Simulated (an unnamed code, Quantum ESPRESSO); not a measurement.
# Work function of Os(0001), 6 layers, part 3 of 5

Aim: the work function of each face of Os(0001), 6 layers, and how it moves with functional, pseudopotentials and boundary condition.

Quantum ESPRESSO 7.5; plane-wave DFT, PBE, GBRV ultrasoft pseudopotentials; geometry and cross-check by the unnamed code with PAW datasets.

So far. Step 4 (Potential by pp.x): The vacuum is flat to 0.4 meV/Å, so its level is well defined. Inside the slab the curve depends on the local part of the pseudopotentials; only the vacuum level has a meaning of its own. Step 5 (Planar and running averages): Where the running mean is not flat inside, average.x's window, rounded to the grid, doesn't match the spacings there.

### Step 6. Valence density

The density shows how far the electrons spill into the vacuum.

The input, rho.in:

```
&inputpp
  prefix = 'scf'
  outdir = './out'
  filplot = 'rho.dat'
  plot_num = 0
/
```

Run with:

```bash
> OMP_NUM_THREADS=1 mpirun -n 4 pp.x -in rho.in > rho.out
```

What it wrote:

```text
[banner, memory and clock lines left out]
Program POST-PROC v.7.5 starts

          URL

     ./out/scf.save/

     IMPORTANT: XC functional enforced from input :
     Exchange-correlation= PBE
                           (   1   4   3   4   0   0   0)
     Any further DFT definition will be discarded
     Please, verify this is what you really want

     negative rho (up, down):  7.521E-01 0.000E+00

     Calling punch_plot, plot_num =   0
     Writing data to file  rho.dat
     Message from routine chdens:
     namelist plot not found or invalid, exiting
```

Numbers from this step:

```
electrons by integration : 96.00 e
```

The valence density, planar mean oscillates, so the rows of the table below give means over windows of 1 Å about each position, cut where the curve ends. Its maxima inside the range that stand out by 2 % of the span (Å: e/Å³): 7.8: 1.85, 8.3: 1.85, 9.9: 1.85, 10.4: 1.84, 12.1: 1.84, 12.5: 1.85, 14.3: 1.85, 14.7: 1.84, 16.4: 1.84, 16.9: 1.85, 18.5: 1.85, 19.0: 1.85. Its minima: 8.0: 1.75, 9.1: 0.462, 10.2: 1.76, 11.3: 0.408, 12.3: 1.76, 13.4: 0.413, 14.5: 1.76, 15.5: 0.408, 16.6: 1.76, 17.8: 0.462, 18.8: 1.75.

Mean over planes. The valence density, planar mean by z; means over each step:

```csv
z (Å),"valence density, planar mean (e/Å³)"
4,1.1e-4
5,0.00149
6,0.0196
7,0.313
8,1.69
9,0.674
10,1.63
11,0.710
12,1.42
13,0.958
14,1.21
15,1.18
16,0.955
17,1.43
18,0.854
19,1.53
20,0.177
21,0.0123
22,9.3e-4
23,7.0e-5
```

Valence density in the ca plane at fractional y = 0.000, with atoms of Os within 0.2 Å of it. It is the smooth field of the valence electrons, not physical close to the nuclei.

Ten even steps from '0' (-2.1 e/Å³) to '9' (6.2 e/Å³), each cell a mean:
```
23333798833223233889733233334979632222222222
33333477433333333577433333333576322222222222
33333333333333333333333333333333322222222222
44332333323344332333223344332333222222222222
44333333323344332333323344333333222222222222
33333355333333333455333333333455322222222222
33333699733333333799633333334899532222222222
22234933943222234923933222235907732222222222
```
Columns run along c (16.0 Å, from fractional 0.29 to 0.89 of the cell), rows up along a (2.7 Å). Atoms in or near the plane, at fractional coordinates: Os at (0.38, 0.00), Os at (0.54, 0.00), Os at (0.70, 0.00).

The density integrates to 96.000 electrons, as the 96 of the input ask.

### Step 7. Projected density of states

Projections on atomic orbitals tell which layers and orbitals hold the states near the zero of energy.

The input, pdos.in:

```
&projwfc
  prefix = 'scf'
  outdir = './out'
  filpdos = 'pdos'
  Emin = 2.011
  Emax = 14.011
  DeltaE = 0.1
  ngauss = 0
  degauss = 0.01
/
```

Run with:

```bash
> OMP_NUM_THREADS=1 mpirun -n 4 projwfc.x -in pdos.in > pdos.out
```

What it wrote:

```text
[banner, memory and clock lines left out]
Program PROJWFC v.7.5 starts

          URL

     ./out/scf.save/

     IMPORTANT: XC functional enforced from input :
     Exchange-correlation= PBE
                           (   1   4   3   4   0   0   0)
     Any further DFT definition will be discarded
     Please, verify this is what you really want

     negative rho (up, down):  7.521E-01 0.000E+00

     Gaussian broadening (read from input): ngauss,degauss=   0    0.010000

     Calling projwave ....
     one sub-group per band group will be used

     linear algebra parallelized on   4 procs

  Problem Sizes
  natomwfc =           78
  nx       =           39
  nbnd     =           58
  nkstot   =           19
  npwx     =         1313
  nkb      =          192

     Atomic states used for projection
     (read from pseudopotential files):

     state #   1: atom   1 (Os ), wfc  1 (l=0 m= 1)
     state #   2: atom   1 (Os ), wfc  2 (l=1 m= 1)
     state #   3: atom   1 (Os ), wfc  2 (l=1 m= 2)
     state #   4: atom   1 (Os ), wfc  2 (l=1 m= 3)
     state #   5: atom   1 (Os ), wfc  3 (l=2 m= 1)
     state #   6: atom   1 (Os ), wfc  3 (l=2 m= 2)
     state #   7: atom   1 (Os ), wfc  3 (l=2 m= 3)
     state #   8: atom   1 (Os ), wfc  3 (l=2 m= 4)
     state #   9: atom   1 (Os ), wfc  3 (l=2 m= 5)
     state #  10: atom   1 (Os ), wfc  4 (l=0 m= 1)
     state #  11: atom   1 (Os ), wfc  5 (l=1 m= 1)
     state #  12: atom   1 (Os ), wfc  5 (l=1 m= 2)
     state #  13: atom   1 (Os ), wfc  5 (l=1 m= 3)
     state #  14: atom   2 (Os ), wfc  1 (l=0 m= 1)
     state #  15: atom   2 (Os ), wfc  2 (l=1 m= 1)
     state #  16: atom   2 (Os ), wfc  2 (l=1 m= 2)
     state #  17: atom   2 (Os ), wfc  2 (l=1 m= 3)
     state #  18: atom   2 (Os ), wfc  3 (l=2 m= 1)
     state #  19: atom   2 (Os ), wfc  3 (l=2 m= 2)
     state #  20: atom   2 (Os ), wfc  3 (l=2 m= 3)
     state #  21: atom   2 (Os ), wfc  3 (l=2 m= 4)
     state #  22: atom   2 (Os ), wfc  3 (l=2 m= 5)
     state #  23: atom   2 (Os ), wfc  4 (l=0 m= 1)
     state #  24: atom   2 (Os ), wfc  5 (l=1 m= 1)
     state #  25: atom   2 (Os ), wfc  5 (l=1 m= 2)
     state #  26: atom   2 (Os ), wfc  5 (l=1 m= 3)
     state #  27: atom   3 (Os ), wfc  1 (l=0 m= 1)
     state #  28: atom   3 (Os ), wfc  2 (l=1 m= 1)
     state #  29: atom   3 (Os ), wfc  2 (l=1 m= 2)
     state #  30: atom   3 (Os ), wfc  2 (l=1 m= 3)
     state #  31: atom   3 (Os ), wfc  3 (l=2 m= 1)
     state #  32: atom   3 (Os ), wfc  3 (l=2 m= 2)
     state #  33: atom   3 (Os ), wfc  3 (l=2 m= 3)
     state #  34: atom   3 (Os ), wfc  3 (l=2 m= 4)
     state #  35: atom   3 (Os ), wfc  3 (l=2 m= 5)
     state #  36: atom   3 (Os ), wfc  4 (l=0 m= 1)
     state #  37: atom   3 (Os ), wfc  5 (l=1 m= 1)
     state #  38: atom   3 (Os ), wfc  5 (l=1 m= 2)
     state #  39: atom   3 (Os ), wfc  5 (l=1 m= 3)
     state #  40: atom   4 (Os ), wfc  1 (l=0 m= 1)
     state #  41: atom   4 (Os ), wfc  2 (l=1 m= 1)
     state #  42: atom   4 (Os ), wfc  2 (l=1 m= 2)
     state #  43: atom   4 (Os ), wfc  2 (l=1 m= 3)
     state #  44: atom   4 (Os ), wfc  3 (l=2 m= 1)
     state #  45: atom   4 (Os ), wfc  3 (l=2 m= 2)
     state #  46: atom   4 (Os ), wfc  3 (l=2 m= 3)
     state #  47: atom   4 (Os ), wfc  3 (l=2 m= 4)
     state #  48: atom   4 (Os ), wfc  3 (l=2 m= 5)
     state #  49: atom   4 (Os ), wfc  4 (l=0 m= 1)
     state #  50: atom   4 (Os ), wfc  5 (l=1 m= 1)
     state #  51: atom   4 (Os ), wfc  5 (l=1 m= 2)
     state #  52: atom   4 (Os ), wfc  5 (l=1 m= 3)
     state #  53: atom   5 (Os ), wfc  1 (l=0 m= 1)
     state #  54: atom   5 (Os ), wfc  2 (l=1 m= 1)
     state #  55: atom   5 (Os ), wfc  2 (l=1 m= 2)
     state #  56: atom   5 (Os ), wfc  2 (l=1 m= 3)
     state #  57: atom   5 (Os ), wfc  3 (l=2 m= 1)
     state #  58: atom   5 (Os ), wfc  3 (l=2 m= 2)
     state #  59: atom   5 (Os ), wfc  3 (l=2 m= 3)
     state #  60: atom   5 (Os ), wfc  3 (l=2 m= 4)
     state #  61: atom   5 (Os ), wfc  3 (l=2 m= 5)
     state #  62: atom   5 (Os ), wfc  4 (l=0 m= 1)
     state #  63: atom   5 (Os ), wfc  5 (l=1 m= 1)
     state #  64: atom   5 (Os ), wfc  5 (l=1 m= 2)
     state #  65: atom   5 (Os ), wfc  5 (l=1 m= 3)
     state #  66: atom   6 (Os ), wfc  1 (l=0 m= 1)
     state #  67: atom   6 (Os ), wfc  2 (l=1 m= 1)
     state #  68: atom   6 (Os ), wfc  2 (l=1 m= 2)
     state #  69: atom   6 (Os ), wfc  2 (l=1 m= 3)
     state #  70: atom   6 (Os ), wfc  3 (l=2 m= 1)
     state #  71: atom   6 (Os ), wfc  3 (l=2 m= 2)
     state #  72: atom   6 (Os ), wfc  3 (l=2 m= 3)
     state #  73: atom   6 (Os ), wfc  3 (l=2 m= 4)
     state #  74: atom   6 (Os ), wfc  3 (l=2 m= 5)
     state #  75: atom   6 (Os ), wfc  4 (l=0 m= 1)
     state #  76: atom   6 (Os ), wfc  5 (l=1 m= 1)
     state #  77: atom   6 (Os ), wfc  5 (l=1 m= 2)
     state #  78: atom   6 (Os ), wfc  5 (l=1 m= 3)

[... projections of each state ...]
Lowdin Charges:

     Atom #   1: total charge =  15.9805, s =  2.4512,
     Atom #   1: total charge =  15.9805, p =  7.0859, pz=  2.2859, px=  2.4000, py=  2.4000,
     Atom #   1: total charge =  15.9805, d =  6.4434, dz2=  1.2233, dxz=  1.3282, dyz=  1.3282, dx2-y2=  1.2818, dxy=  1.2818,
     Atom #   2: total charge =  15.9636, s =  2.3721,
     Atom #   2: total charge =  15.9636, p =  7.1886, pz=  2.4102, px=  2.3892, py=  2.3892,
     Atom #   2: total charge =  15.9636, d =  6.4028, dz2=  1.2793, dxz=  1.2708, dyz=  1.2708, dx2-y2=  1.2909, dxy=  1.2909,
     Atom #   3: total charge =  15.9896, s =  2.3708,
     Atom #   3: total charge =  15.9896, p =  7.1733, pz=  2.3982, px=  2.3876, py=  2.3876,
     Atom #   3: total charge =  15.9896, d =  6.4455, dz2=  1.2446, dxz=  1.3190, dyz=  1.3190, dx2-y2=  1.2815, dxy=  1.2815,
     Atom #   4: total charge =  15.9896, s =  2.3708,
     Atom #   4: total charge =  15.9896, p =  7.1733, pz=  2.3982, px=  2.3876, py=  2.3876,
     Atom #   4: total charge =  15.9896, d =  6.4455, dz2=  1.2446, dxz=  1.3190, dyz=  1.3190, dx2-y2=  1.2815, dxy=  1.2815,
     Atom #   5: total charge =  15.9636, s =  2.3721,
     Atom #   5: total charge =  15.9636, p =  7.1886, pz=  2.4102, px=  2.3892, py=  2.3892,
     Atom #   5: total charge =  15.9636, d =  6.4028, dz2=  1.2793, dxz=  1.2708, dyz=  1.2708, dx2-y2=  1.2909, dxy=  1.2909,
     Atom #   6: total charge =  15.9805, s =  2.4512,
     Atom #   6: total charge =  15.9805, p =  7.0859, pz=  2.2859, px=  2.4000, py=  2.4000,
     Atom #   6: total charge =  15.9805, d =  6.4434, dz2=  1.2233, dxz=  1.3282, dyz=  1.3282, dx2-y2=  1.2818, dxy=  1.2818,
     Spilling Parameter:   0.0014
```

Numbers from this step:

| Quantity | Value |
| --- | --- |
| spilling of the projection | 0.0014 |

Projected DOS an atom over height of the atomic layer and energy from the Fermi level. Columns are the atomic layers from the bottom up.

Ten even steps from '0' (0.12 states/eV) to '9' (2.23 states/eV), each cell a mean:
```
644446
422224
432234
422224
412214
423324
523325
534435
966669
966669
445544
456654
122221
454454
345543
344443
233332
353353
244442
144441
133331
001100
```
Columns: height of the atomic layer (Å) from 8.05 to 18.8; rows upwards: energy from the Fermi level (eV) from -8.00 to 1.40.

The atomic orbitals miss 0.1 % of the occupied states; for empty states the projections can miss much more.

### Step 8. SCF with pw.x: open boundaries by the effective screening medium

Open boundaries by another road: assume_isolated = 'esm' with bc1, the slab centred on z = 0.

The input, esm.in:

```
&control
  prefix = 'esm'
  outdir = './out'
  pseudo_dir = './pseudo'
  calculation = 'scf'
  tprnfor = .true.
/
&system
  ibrav = 0
  nat = 6
  ntyp = 1
  ecutwfc = 40
  ecutrho = 200
  occupations = 'smearing'
  smearing = 'mv'
  degauss = 0.02
  assume_isolated = 'esm'
  esm_bc = 'bc1'
/
&electrons
  conv_thr = 1e-07
  mixing_beta = 0.4
  electron_maxstep = 120
  mixing_mode = 'local-TF'
/
ATOMIC_SPECIES
  Os  190.2300  os_pbe_v1.2.uspp.F.UPF
CELL_PARAMETERS angstrom
  2.74000000001769 0.00000000000000 0.00000000000000
  1.37000000000884 2.37290960638468 0.00000000000000
  0.00000000000000 0.00000000000000 26.81615000000000
ATOMIC_POSITIONS crystal
  Os  0.666666666667 0.666666666667 -0.199952007352
  Os  -0.000000000000 0.000000000000 -0.121713144932
  Os  0.666666666667 0.666666666667 -0.040334419149
  Os  0.000000000000 0.000000000000 0.040334506051
  Os  0.666666666667 0.666666666667 0.121713280885
  Os  -0.000000000000 -0.000000000000 0.199952007352
K_POINTS automatic
  12 12 1 0 0 0
```

Run with:

```bash
> OMP_NUM_THREADS=1 mpirun -n 4 pw.x -nk 4 -in esm.in > esm.out
```

What it wrote:

```text
[banner, memory and clock lines left out]
Program PWSCF v.7.5 starts
[citation notice left out]

[...]
Message from routine setup:
[...]
bravais-lattice index     =            0
     lattice parameter (alat)  =       5.1778  a.u.
     unit-cell volume          =    1176.5890 (a.u.)^3
     number of atoms/cell      =            6
     number of atomic types    =            1
     number of electrons       =        96.00
     number of Kohn-Sham states=           58
     kinetic-energy cutoff     =      40.0000  Ry
     charge density cutoff     =     200.0000  Ry
     scf convergence threshold =      1.0E-07
     mixing beta               =       0.4000
     number of iterations used =            8  local-TF  mixing
     Exchange-correlation= SLA  PW   PBE  PBE
                           (   1   4   3   4   0   0   0)

     Effective Screening Medium Method
     Boundary Conditions: Vacuum-Slab-Vacuum
     total charge in unit cell        =   0.0000
     grid points for fit at edges     =        4

[...]
PseudoPot. # 1 for Os read from file:
     ./pseudo/os_pbe_v1.2.uspp.F.UPF
     Pseudo is Ultrasoft + core correction, Zval = 16.0
     Generated by new atomic code, or converted to UPF format
     Using radial grid of  983 points,  8 beta functions with:
                l(1) =   0
                l(2) =   0
                l(3) =   1
                l(4) =   1
                l(5) =   2
                l(6) =   2
                l(7) =   3
                l(8) =   3
     Q(r) pseudized with  8 coefficients,  rinner =    1.150   1.150   1.150
                                                       1.150   1.150   1.150
                                                       1.150

     atomic species   valence    mass     pseudopotential
     Os               16.00   190.23000     Os( 1.00)

     12 Sym. Ops., with inversion, found ( 6 have fractional translation)

[...]
number of k points=    19  Marzari-Vanderbilt smearing, width (Ry)=  0.0200
[...]
Dense  grid:    56263 G-vectors     FFT dimensions: (  24,  24, 240)

     Smooth grid:    40357 G-vectors     FFT dimensions: (  24,  24, 216)

     Initial potential from superposition of free atoms

     starting charge      92.9998, renormalised to      96.0000

     negative rho (up, down):  7.622E-01 0.000E+00
     Starting wfcs are   78 randomized atomic wfcs

     Self-consistent Calculation

     iteration #  1     ecut=    40.00 Ry     beta= 0.40
     Davidson diagonalization with overlap
     ethr =  1.00E-02,  avg # of iterations =  2.1

     Threshold (ethr) on eigenvalues was too large:
     Diagonalizing with lowered threshold

     Davidson diagonalization with overlap
     ethr =  8.65E-04,  avg # of iterations =  4.2

     negative rho (up, down):  7.546E-01 0.000E+00

     total energy              =   -1191.47248560 Ry
     estimated scf accuracy    <       1.20051477 Ry

     iteration #  2     ecut=    40.00 Ry     beta= 0.40
[...]
negative rho (up, down):  7.515E-01 0.000E+00

[...]
total energy              =   -1190.98145240 Ry
     estimated scf accuracy    <       0.70139378 Ry

     iteration #  3     ecut=    40.00 Ry     beta= 0.40
[...]
negative rho (up, down):  7.653E-01 0.000E+00

[...]
total energy              =   -1191.24843139 Ry
     estimated scf accuracy    <       0.09233071 Ry

     iteration #  4     ecut=    40.00 Ry     beta= 0.40
[...]
negative rho (up, down):  7.636E-01 0.000E+00

[...]
total energy              =   -1191.28119576 Ry
     estimated scf accuracy    <       0.02957215 Ry

     iteration #  5     ecut=    40.00 Ry     beta= 0.40
[...]
negative rho (up, down):  7.610E-01 0.000E+00

[...]
total energy              =   -1191.29206989 Ry
     estimated scf accuracy    <       0.00751820 Ry

     iteration #  6     ecut=    40.00 Ry     beta= 0.40
[...]
negative rho (up, down):  7.600E-01 0.000E+00

[...]
total energy              =   -1191.29496445 Ry
     estimated scf accuracy    <       0.00153526 Ry

[...]
iteration # 15     ecut=    40.00 Ry     beta= 0.40
[...]
negative rho (up, down):  7.521E-01 0.000E+00

[...]
total energy              =   -1191.29993948 Ry
     estimated scf accuracy    <       0.00000174 Ry

     iteration # 16     ecut=    40.00 Ry     beta= 0.40
[...]
negative rho (up, down):  7.522E-01 0.000E+00

[...]
total energy              =   -1191.29989264 Ry
     estimated scf accuracy    <       0.00000018 Ry

     iteration # 17     ecut=    40.00 Ry     beta= 0.40
[...]
c_bands:  1 eigenvalues not converged
[...]
negative rho (up, down):  7.521E-01 0.000E+00

[...]
total energy              =   -1191.29987778 Ry
     estimated scf accuracy    <       0.00000017 Ry

     iteration # 18     ecut=    40.00 Ry     beta= 0.40
[...]
negative rho (up, down):  7.521E-01 0.000E+00

[...]
End of self-consistent calculation

          k = 0.0000 0.0000 0.0000 (  4999 PWs)   bands (ev):

   -92.1978 -92.1969 -92.0163 -91.9606 -91.7084 -91.7080 -51.9902 -51.8692
   -51.5229 -51.2008 -51.2008 -51.1975 -51.1975 -51.1404 -51.0253 -51.0253
   -50.9457 -50.9408 -50.9408 -50.8749 -50.6604 -50.6604 -50.6599 -50.6599
   -16.0115 -15.2324 -14.0837 -13.1896 -12.9403 -12.8884  -8.7281  -8.7058
    -8.7058  -8.6322  -8.5893  -8.5893  -8.5096  -8.5096  -8.1551  -8.1115
    -8.1115  -8.0426  -7.7065  -7.7065  -7.6132  -7.6132  -7.1998  -6.4802
    -6.4802  -5.7272  -5.7272  -5.5306  -5.0231  -4.8153  -4.8153  -4.0027
    -4.0027  -3.6512

          k = 0.0000 0.0962 0.0000 (  4985 PWs)   bands (ev):

   -92.1937 -92.1928 -92.0120 -91.9579 -91.7049 -91.7045 -51.9702 -51.8571
   -51.5300 -51.2766 -51.2397 -51.2145 -51.2107 -51.1425 -51.0426 -51.0385
   -51.0072 -50.9496 -50.9267 -50.8860 -50.7056 -50.7042 -50.6714 -50.6710
   -15.7358 -14.9670 -13.8234 -12.9249 -12.6760 -12.6186  -9.2024  -8.9969
    -8.9282  -8.8519  -8.5711  -8.5063  -8.3978  -8.3278  -8.2946  -8.2875
    -7.9347  -7.9017  -7.8066  -7.6617  -7.5420  -7.4152  -7.1747  -6.6723
    -6.5645  -6.1266  -5.8631  -5.8024  -5.5415  -4.8827  -4.6942  -4.0197
    -3.6958  -3.5964

[...]
the Fermi energy is    -5.3284 ev

!    total energy              =   -1191.29982114 Ry
     estimated scf accuracy    <       0.00000006 Ry
     smearing contrib. (-TS)   =       0.00058705 Ry
     internal energy E=F+TS    =   -1191.30040819 Ry

     The total energy is F=E-TS. E is the sum of the following terms:
     one-electron contribution =   40125.64191664 Ry
     hartree contribution      =  -20104.36098283 Ry
     xc contribution           =    -224.63763939 Ry
     ewald contribution        =  -20987.94370261 Ry

     convergence has been achieved in  18 iterations

     negative rho (up, down):  7.521E-01 0.000E+00

     Forces acting on atoms (cartesian axes, Ry/au):

     atom    1 type  1   force =     0.00000000    0.00000000    0.00186171
     atom    2 type  1   force =     0.00000000    0.00000000   -0.00022688
     atom    3 type  1   force =     0.00000000   -0.00000000   -0.02535859
     atom    4 type  1   force =     0.00000000    0.00000000    0.02535859
     atom    5 type  1   force =     0.00000000   -0.00000000    0.00022688
     atom    6 type  1   force =     0.00000000    0.00000000   -0.00186171

     Total force =     0.035960     Total SCF correction =     0.002163

[...]
```

This step gave:

| Quantity | Value |
| --- | --- |
| Fermi energy | -5.328 eV |
| vacuum line at the lower end of the cell, over the Fermi level | 5.330 eV |
| vacuum line at the upper end of the cell, over the Fermi level | 5.327 eV |

The potential energy, planar mean oscillates, so the rows of the table below give means over windows of 1 Å about each position, cut where the curve ends. Its maxima inside the range that stand out by 2 % of the span (Å: eV): -5.4: -10.6, -4.4: -3.62, -3.2: -11.2, -2.1: -2.87, -1.1: -11.1, 0.0: -2.99, 1.1: -11.1, 2.1: -2.87, 3.2: -11.3, 4.4: -3.62, 5.4: -10.6. Its minima: -5.8: -13.7, -4.9: -14.1, -3.7: -14.6, -2.9: -14.4, -1.4: -14.2, -0.7: -14.4, 0.7: -14.4, 1.4: -14.3, 2.9: -14.4, 3.7: -14.6, 4.9: -14.1, 5.8: -13.7.

Electrostatic potential energy of an electron; zero at the Fermi level. Potential energy, planar mean against z; means over each step:

```csv
z (Å),"potential energy, planar mean (eV)"
-13,5.33
-12,5.33
-11,5.33
-10,5.33
-9,5.32
-8,5.21
-7,3.80
-6,-7.96
-5,-11.2
-4,-8.78
-3,-12.2
-2,-6.80
-1,-12.8
0,-6.39
1,-12.8
2,-6.80
3,-12.2
4,-8.78
5,-11.2
6,-7.97
7,3.80
8,5.21
9,5.32
10,5.33
11,5.33
12,5.33
13,5.33
```

The vacuum levels are read from the outermost 0.7 Å of the cell on either side.

The run needed 18 iterations to bring the estimated error under 1e-07 Ry; the largest force on any atom, held or free, is 0.65 eV/Å.

The upper level is 5.327 eV against 5.326 eV from the periodic run.

(Continued in part 4 of 5.)

[Logs are printed without paths, hosts, clocks, repeated set-up lines and the standing remarks that a program may print on its own settings, such as how far it seeks lower states.]

[Hosts, paths, dates, database ids (printed as entryN), source tags and the programs' standing remarks are cut or masked in the printed files.]

[Maps of the electrostatic potential energy from the unnamed code leave out the sawtooth potential of an applied field or a dipole correction, so their vacuum need not be flat; planar profiles and work functions include it.]
